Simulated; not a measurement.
# Calculated records

Current across vacuum gaps: Ag(100) / 4.0 Å vacuum / Ag(100) and others. The cell holds 24 atoms: 24 Ag. Its edges and angles: a = 2.889 Å, b = 2.889 Å, c = 62.948 Å, α = 90.0°, β = 90.0°, γ = 90.0°. It derives from Ag. Regions: left lead, 12 atoms (12 Ag); right lead, 12 atoms (12 Ag). Vacuum lies along c. The calculation used plane-wave DFT, PBE, PAW files; density and current solved under bias between two reservoirs (Landauer), atoms on ideal sites (and 2 further levels or steps), with cutoff 420 eV, 7×7×1 k-mesh, Fermi-Dirac occupations, smearing width 0.1 eV, left face Ag(100), right face Ag(100), gap 4 A, plane to plane in one of its runs. The I/V at 0.4 V, gap 4 Å is 0.2929 G0 per cell and the I/V at 0.4 V, gap 5.5 Å is 0.02889 G0 per cell. The decay constant β between the two widest gaps is 1.54 Å⁻¹. The apparent barrier ħ²β²/8m from the widest gaps is 2.27 eV. It took 2 runs, 14 min in all on 4 threads of Arm Neoverse V1, shared host (the runs of this entry). Between the two widest gaps the current (at 0.4 V) falls by a factor of 4.7 per ångström (β = 1.5 Å⁻¹), an apparent barrier of 2.3 eV. The gaps are counted from plane to plane of nuclei. The program's warnings: xc potential rough in thin density. That is far under a work function; overlap of the surface potentials can't be assumed to explain it, and resonant states of the two faces may carry the current. On every other k-point the current at 4 Å differs by up to 2.2 % (at 0.8 V), a sign, though no proof, that the mesh serves.

[Hosts, paths, dates, database ids (printed as entryN), source tags and the programs' standing remarks are cut or masked in the printed files.]
